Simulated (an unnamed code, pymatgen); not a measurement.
**CaIn₂Si₂: diffraction from a script**

Aim: the powder lines of CaIn2Si2, from the structure by a short script. The structure is made up (other elements in a known structure type) and was relaxed with DFT (r2SCAN) in that symmetry; it need not be stable.

Library: pymatgen 2026.9.24; kinematic powder X-ray diffraction, neutral independent atoms without anomalous dispersion, Lorentz-polarisation factor of an unpolarised beam without monochromator.

## Run 1: X-rays of λ = 0.4959 Å

File sample.cif:

```cif
data_sample
_cell_length_a 4.95598
_cell_length_b 4.95598
_cell_length_c 9.58084
_cell_angle_alpha 90.0000
_cell_angle_beta 90.0000
_cell_angle_gamma 90.0000
_space_group_name_H-M_alt 'I4/mmm'
_space_group_IT_number 139
loop_
_space_group_symop_operation_xyz
  'x,y,z'
  '-x,-y,-z'
  '-y,x,z'
  'y,-x,-z'
  '-x,-y,z'
  'x,y,-z'
  'y,-x,z'
  '-y,x,-z'
  'x,-y,-z'
  '-x,y,z'
  '-y,-x,-z'
  'y,x,z'
  '-x,y,-z'
  'x,-y,z'
  'y,x,-z'
  '-y,-x,z'
  'x+1/2,y+1/2,z+1/2'
  '-x+1/2,-y+1/2,-z+1/2'
  '-y+1/2,x+1/2,z+1/2'
  'y+1/2,-x+1/2,-z+1/2'
  '-x+1/2,-y+1/2,z+1/2'
  'x+1/2,y+1/2,-z+1/2'
  'y+1/2,-x+1/2,z+1/2'
  '-y+1/2,x+1/2,-z+1/2'
  'x+1/2,-y+1/2,-z+1/2'
  '-x+1/2,y+1/2,z+1/2'
  '-y+1/2,-x+1/2,-z+1/2'
  'y+1/2,x+1/2,z+1/2'
  '-x+1/2,y+1/2,-z+1/2'
  'x+1/2,-y+1/2,z+1/2'
  'y+1/2,x+1/2,-z+1/2'
  '-y+1/2,-x+1/2,z+1/2'
loop_
_atom_site_label
_atom_site_type_symbol
_atom_site_fract_x
_atom_site_fract_y
_atom_site_fract_z
_atom_site_occupancy
  In1 In 0.500000 0.000000 0.250000 1
  Ca1 Ca 0.000000 0.000000 0.000000 1
  Si1 Si 0.000000 0.000000 0.37671 1
```

Contents of run.py:

```python
from pymatgen.analysis.diffraction.xrd import XRDCalculator
from pymatgen.io.cif import CifParser

s = CifParser("sample.cif", occupancy_tolerance=1.01).parse_structures(primitive=False)[0]
print(s.composition.formula, "|", len(s), "sites | density %.3f g/cm^3" % s.density)
calc = XRDCalculator(wavelength=0.4959, debye_waller_factors={"In": 1.18, "Ca": 1.43, "Si": 1.41})
pat = calc.get_pattern(s, two_theta_range=(2, 30))
from math import pi
print("  2theta        Q        d        I  hkl")
for tt, d, i, hkls in zip(pat.x, pat.d_hkls, pat.y, pat.hkls):
    if i >= 0.1:
        print(f"{tt:8.3f} {2 * pi / d:8.4f} {d:8.4f} {i:8.2f}  " + " ".join("(" + " ".join(map(str, h["hkl"])) + ")x%d" % h["multiplicity"] for h in hkls))
```

```console
$ python run.py
```

```text
Ca2 In4 Si4 | 10 sites | density 4.599 g/cm^3
  2theta        Q        d        I  hkl
   5.934   1.3116   4.7904    42.53  (0 0 2)x2
   8.115   1.7929   3.5044    19.56  (1 1 0)x4
  10.059   2.2215   2.8284   100.00  (1 1 2)x8
  10.599   2.3405   2.6845     7.42  (1 0 3)x8
  11.485   2.5356   2.4780    49.79  (2 0 0)x4
  11.884   2.6232   2.3952     9.84  (0 0 4)x2
  12.937   2.8547   2.2010    23.53  (2 0 2)x8
  14.406   3.1774   1.9775    28.60  (1 1 4)x8
  15.653   3.4507   1.8208     4.29  (2 1 3)x16
  15.949   3.5156   1.7872     2.19  (1 0 5)x8
  16.270   3.5859   1.7522    16.89  (2 2 0)x4
  16.556   3.6484   1.7222    14.05  (2 0 4)x8
  17.332   3.8182   1.6456     9.44  (2 2 2)x8
  17.866   3.9348   1.5968     2.24  (0 0 6)x2
  18.206   4.0091   1.5672     4.15  (3 1 0)x8
  19.164   4.2182   1.4895    26.66  (3 1 2)x16
  19.457   4.2821   1.4673     0.99  (3 0 3)x8
  19.650   4.3241   1.4531    11.75  (1 1 6)x8
  19.698   4.3346   1.4495     2.05  (2 1 5)x16
  20.196   4.4430   1.4142     6.91  (2 2 4)x8
  21.290   4.6811   1.3423     4.81  (2 0 6)x8
  21.797   4.7911   1.3114    13.99  (3 1 4)x16
  22.651   4.9765   1.2626     1.08  (3 2 3)x16
  22.860   5.0217   1.2512     0.57  (3 0 5)x8
  23.088   5.0712   1.2390     4.70  (4 0 0)x4
  23.859   5.2381   1.1995     2.96  (4 0 2)x8
  23.898   5.2465   1.1976     2.04  (0 0 8)x2
  24.255   5.3237   1.1802     2.91  (2 2 6)x8
  24.510   5.3788   1.1681     0.70  (3 3 0)x4
  25.240   5.5364   1.1349     4.51  (3 3 2)x8
  25.276   5.5444   1.1333     1.23  (1 1 8)x8
  25.466   5.5853   1.1250     0.65  (4 1 3)x16
[... 13 lines left out ...]
```

Time and hardware: 1.4 s on 4 threads of Arm Neoverse V1, on a shared host, peak memory 0.18 GiB.

45 lines are printed; the strongest is 112 at 10.06° (d = 2.828 Å).

## Run 2: X-rays of λ = 0.4959 Å

Changes to sample.cif:

```diff
@@ -51,2 +51,4 @@
-  In1 In 0.500000 0.000000 0.250000 1
-  Ca1 Ca 0.000000 0.000000 0.000000 1
+  In1 In 0.500000 0.000000 0.250000 0.99
+  Ca1 Ca 0.500000 0.000000 0.250000 0.01
+  Ca2 Ca 0.000000 0.000000 0.000000 0.98
+  In2 In 0.000000 0.000000 0.000000 0.02
```

```console
$ python run.py
```

```text
Ca2 In4 Si4 | 10 sites | density 4.599 g/cm^3
  2theta        Q        d        I  hkl
   5.934   1.3116   4.7904    41.23  (0 0 2)x2
   8.115   1.7929   3.5044    18.69  (1 1 0)x4
  10.059   2.2215   2.8284   100.00  (1 1 2)x8
  10.599   2.3405   2.6845     7.69  (1 0 3)x8
  11.485   2.5356   2.4780    49.79  (2 0 0)x4
  11.884   2.6232   2.3952     9.84  (0 0 4)x2
  12.937   2.8547   2.2010    22.79  (2 0 2)x8
  14.406   3.1774   1.9775    27.90  (1 1 4)x8
  15.653   3.4507   1.8208     4.46  (2 1 3)x16
  15.949   3.5156   1.7872     2.27  (1 0 5)x8
  16.270   3.5859   1.7522    16.89  (2 2 0)x4
  16.556   3.6484   1.7222    14.05  (2 0 4)x8
  17.332   3.8182   1.6456     9.14  (2 2 2)x8
  17.866   3.9348   1.5968     2.17  (0 0 6)x2
  18.206   4.0091   1.5672     3.97  (3 1 0)x8
  19.164   4.2182   1.4895    26.66  (3 1 2)x16
  19.457   4.2821   1.4673     1.03  (3 0 3)x8
  19.650   4.3241   1.4531    11.75  (1 1 6)x8
  19.698   4.3346   1.4495     2.13  (2 1 5)x16
  20.196   4.4430   1.4142     6.91  (2 2 4)x8
  21.290   4.6811   1.3423     4.66  (2 0 6)x8
  21.797   4.7911   1.3114    13.64  (3 1 4)x16
  22.651   4.9765   1.2626     1.13  (3 2 3)x16
  22.860   5.0217   1.2512     0.59  (3 0 5)x8
  23.088   5.0712   1.2390     4.70  (4 0 0)x4
  23.859   5.2381   1.1995     2.87  (4 0 2)x8
  23.898   5.2465   1.1976     2.04  (0 0 8)x2
  24.255   5.3237   1.1802     2.82  (2 2 6)x8
  24.510   5.3788   1.1681     0.66  (3 3 0)x4
  25.240   5.5364   1.1349     4.51  (3 3 2)x8
  25.276   5.5444   1.1333     1.18  (1 1 8)x8
  25.466   5.5853   1.1250     0.68  (4 1 3)x16
[... 13 lines left out ...]
```

Time and hardware: 1.4 s on 4 threads of Arm Neoverse V1 (shared host), peak memory 0.18 GiB.

45 lines are printed; the strongest is 112 at 10.06° (d = 2.828 Å), with Ca on site 2 exchanged with In on site 1, x = 0.02.

## Run 3: X-rays of λ = 0.4959 Å

Changes to sample.cif:

```diff
@@ -51,4 +51,4 @@
-  In1 In 0.500000 0.000000 0.250000 0.99
-  Ca1 Ca 0.500000 0.000000 0.250000 0.01
-  Ca2 Ca 0.000000 0.000000 0.000000 0.98
-  In2 In 0.000000 0.000000 0.000000 0.02
+  In1 In 0.500000 0.000000 0.250000 0.9
+  Ca1 Ca 0.500000 0.000000 0.250000 0.1
+  Ca2 Ca 0.000000 0.000000 0.000000 0.8
+  In2 In 0.000000 0.000000 0.000000 0.2
```

```console
$ python run.py
```

```text
Ca2 In4 Si4 | 10 sites | density 4.599 g/cm^3
  2theta        Q        d        I  hkl
   5.934   1.3116   4.7904    30.41  (0 0 2)x2
   6.458   1.4274   4.4019     0.86  (1 0 1)x8
   8.115   1.7929   3.5044    11.76  (1 1 0)x4
  10.059   2.2215   2.8284   100.00  (1 1 2)x8
  10.599   2.3405   2.6845    10.41  (1 0 3)x8
  11.485   2.5356   2.4780    49.79  (2 0 0)x4
  11.884   2.6232   2.3952     9.84  (0 0 4)x2
  12.937   2.8547   2.2010    16.66  (2 0 2)x8
  13.187   2.9098   2.1594     0.32  (2 1 1)x16
  14.406   3.1774   1.9775    21.99  (1 1 4)x8
  15.653   3.4507   1.8208     6.15  (2 1 3)x16
  15.949   3.5156   1.7872     3.10  (1 0 5)x8
  16.270   3.5859   1.7522    16.89  (2 2 0)x4
  16.556   3.6484   1.7222    14.05  (2 0 4)x8
  17.332   3.8182   1.6456     6.65  (2 2 2)x8
  17.866   3.9348   1.5968     1.59  (0 0 6)x2
  18.206   4.0091   1.5672     2.50  (3 1 0)x8
  19.164   4.2182   1.4895    26.66  (3 1 2)x16
  19.457   4.2821   1.4673     1.43  (3 0 3)x8
  19.650   4.3241   1.4531    11.75  (1 1 6)x8
  19.698   4.3346   1.4495     2.94  (2 1 5)x16
  20.196   4.4430   1.4142     6.91  (2 2 4)x8
  21.290   4.6811   1.3423     3.41  (2 0 6)x8
  21.797   4.7911   1.3114    10.69  (3 1 4)x16
  22.651   4.9765   1.2626     1.59  (3 2 3)x16
  22.860   5.0217   1.2512     0.82  (3 0 5)x8
  23.088   5.0712   1.2390     4.70  (4 0 0)x4
  23.859   5.2381   1.1995     2.07  (4 0 2)x8
  23.898   5.2465   1.1976     2.04  (0 0 8)x2
  24.255   5.3237   1.1802     2.06  (2 2 6)x8
  24.510   5.3788   1.1681     0.42  (3 3 0)x4
  25.240   5.5364   1.1349     4.51  (3 3 2)x8
[... 15 lines left out ...]
```

Run time: 1.5 s on 4 threads of Arm Neoverse V1, with other jobs on the host, peak memory 0.18 GiB.

47 lines are printed; the strongest is 112 at 10.06° (d = 2.828 Å), with Ca on site 2 exchanged with In on site 1, x = 0.2.

## Run 4: X-rays of λ = 0.4959 Å

Changes to sample.cif:

```diff
@@ -51,4 +51,4 @@
-  In1 In 0.500000 0.000000 0.250000 0.9
-  Ca1 Ca 0.500000 0.000000 0.250000 0.1
-  Ca2 Ca 0.000000 0.000000 0.000000 0.8
-  In2 In 0.000000 0.000000 0.000000 0.2
+  In1 In 0.500000 0.000000 0.250000 0.85
+  Ca1 Ca 0.500000 0.000000 0.250000 0.15
+  Ca2 Ca 0.000000 0.000000 0.000000 0.7
+  In2 In 0.000000 0.000000 0.000000 0.3
```

```console
$ python run.py
```

```text
Ca2 In4 Si4 | 10 sites | density 4.599 g/cm^3
  2theta        Q        d        I  hkl
   5.934   1.3116   4.7904    25.11  (0 0 2)x2
   6.458   1.4274   4.4019     1.92  (1 0 1)x8
   8.115   1.7929   3.5044     8.60  (1 1 0)x4
  10.059   2.2215   2.8284   100.00  (1 1 2)x8
  10.599   2.3405   2.6845    12.10  (1 0 3)x8
  11.485   2.5356   2.4780    49.79  (2 0 0)x4
  11.884   2.6232   2.3952     9.84  (0 0 4)x2
  12.937   2.8547   2.2010    13.67  (2 0 2)x8
  13.187   2.9098   2.1594     0.69  (2 1 1)x16
  14.406   3.1774   1.9775    19.02  (1 1 4)x8
  15.653   3.4507   1.8208     7.21  (2 1 3)x16
  15.949   3.5156   1.7872     3.61  (1 0 5)x8
  16.270   3.5859   1.7522    16.89  (2 2 0)x4
  16.556   3.6484   1.7222    14.05  (2 0 4)x8
  17.332   3.8182   1.6456     5.44  (2 2 2)x8
  17.521   3.8595   1.6280     0.13  (3 0 1)x8
  17.866   3.9348   1.5968     1.31  (0 0 6)x2
  18.206   4.0091   1.5672     1.84  (3 1 0)x8
  19.164   4.2182   1.4895    26.66  (3 1 2)x16
  19.457   4.2821   1.4673     1.68  (3 0 3)x8
  19.650   4.3241   1.4531    11.75  (1 1 6)x8
  19.698   4.3346   1.4495     3.44  (2 1 5)x16
  20.196   4.4430   1.4142     6.91  (2 2 4)x8
  21.000   4.6179   1.3606     0.12  (3 2 1)x16
  21.290   4.6811   1.3423     2.79  (2 0 6)x8
  21.797   4.7911   1.3114     9.21  (3 1 4)x16
  22.651   4.9765   1.2626     1.87  (3 2 3)x16
  22.860   5.0217   1.2512     0.96  (3 0 5)x8
  23.088   5.0712   1.2390     4.70  (4 0 0)x4
  23.859   5.2381   1.1995     1.69  (4 0 2)x8
  23.898   5.2465   1.1976     2.04  (0 0 8)x2
  24.255   5.3237   1.1802     1.68  (2 2 6)x8
[... 17 lines left out ...]
```

Run time: 1.4 s on 4 threads of Arm Neoverse V1, with other jobs on the host, peak memory 0.18 GiB.

49 lines are printed; the strongest is 112 at 10.06° (d = 2.828 Å), with Ca on site 2 exchanged with In on site 1, x = 0.3.

## Run 5: X-rays of λ = 0.4959 Å

Changes to sample.cif:

```diff
@@ -51,4 +51,4 @@
-  In1 In 0.500000 0.000000 0.250000 0.85
-  Ca1 Ca 0.500000 0.000000 0.250000 0.15
-  Ca2 Ca 0.000000 0.000000 0.000000 0.7
-  In2 In 0.000000 0.000000 0.000000 0.3
+  In1 In 0.500000 0.000000 0.250000 0.75
+  Ca1 Ca 0.500000 0.000000 0.250000 0.25
+  Ca2 Ca 0.000000 0.000000 0.000000 0.5
+  In2 In 0.000000 0.000000 0.000000 0.5
```

```console
$ python run.py
```

```text
Ca2 In4 Si4 | 10 sites | density 4.599 g/cm^3
  2theta        Q        d        I  hkl
   5.934   1.3116   4.7904    16.03  (0 0 2)x2
   6.458   1.4274   4.4019     5.30  (1 0 1)x8
   8.115   1.7929   3.5044     3.76  (1 1 0)x4
  10.059   2.2215   2.8284   100.00  (1 1 2)x8
  10.599   2.3405   2.6845    15.85  (1 0 3)x8
  11.485   2.5356   2.4780    49.79  (2 0 0)x4
  11.884   2.6232   2.3952     9.84  (0 0 4)x2
  12.937   2.8547   2.2010     8.58  (2 0 2)x8
  13.187   2.9098   2.1594     1.84  (2 1 1)x16
  14.406   3.1774   1.9775    13.71  (1 1 4)x8
  15.653   3.4507   1.8208     9.58  (2 1 3)x16
  15.949   3.5156   1.7872     4.76  (1 0 5)x8
  16.270   3.5859   1.7522    16.89  (2 2 0)x4
  16.556   3.6484   1.7222    14.05  (2 0 4)x8
  17.332   3.8182   1.6456     3.38  (2 2 2)x8
  17.521   3.8595   1.6280     0.36  (3 0 1)x8
  17.866   3.9348   1.5968     0.83  (0 0 6)x2
  18.206   4.0091   1.5672     0.81  (3 1 0)x8
  19.164   4.2182   1.4895    26.66  (3 1 2)x16
  19.457   4.2821   1.4673     2.25  (3 0 3)x8
  19.650   4.3241   1.4531    11.75  (1 1 6)x8
  19.698   4.3346   1.4495     4.56  (2 1 5)x16
  20.196   4.4430   1.4142     6.91  (2 2 4)x8
  21.000   4.6179   1.3606     0.36  (3 2 1)x16
  21.290   4.6811   1.3423     1.75  (2 0 6)x8
  21.665   4.7625   1.3193     0.19  (1 0 7)x8
  21.797   4.7911   1.3114     6.57  (3 1 4)x16
  22.651   4.9765   1.2626     2.52  (3 2 3)x16
  22.860   5.0217   1.2512     1.29  (3 0 5)x8
  23.088   5.0712   1.2390     4.70  (4 0 0)x4
  23.859   5.2381   1.1995     1.04  (4 0 2)x8
  23.898   5.2465   1.1976     2.04  (0 0 8)x2
[... 20 lines left out ...]
```

Time and hardware: 1.5 s on 4 threads of Arm Neoverse V1, on a shared host, peak memory 0.18 GiB.

52 lines are printed; the strongest is 112 at 10.06° (d = 2.828 Å), with Ca on site 2 exchanged with In on site 1, x = 0.5.

**Reading.** The cell of run 1 is tetragonal, I4/mmm. All indices obey h+k+l=2n, so the lattice is body-centred (I). The space group sets no further condition on zones or rows. Absences alone leave I4, I-4, I4/m, I422, I4mm, I-4m2, I-42m and I4/mmm; intensities must choose among them.

[Logs are printed without paths, hosts, clocks, repeated set-up lines and the standing remarks that a program may print on its own settings, such as how far it seeks lower states.]

[A formula made up here can match a known compound.]
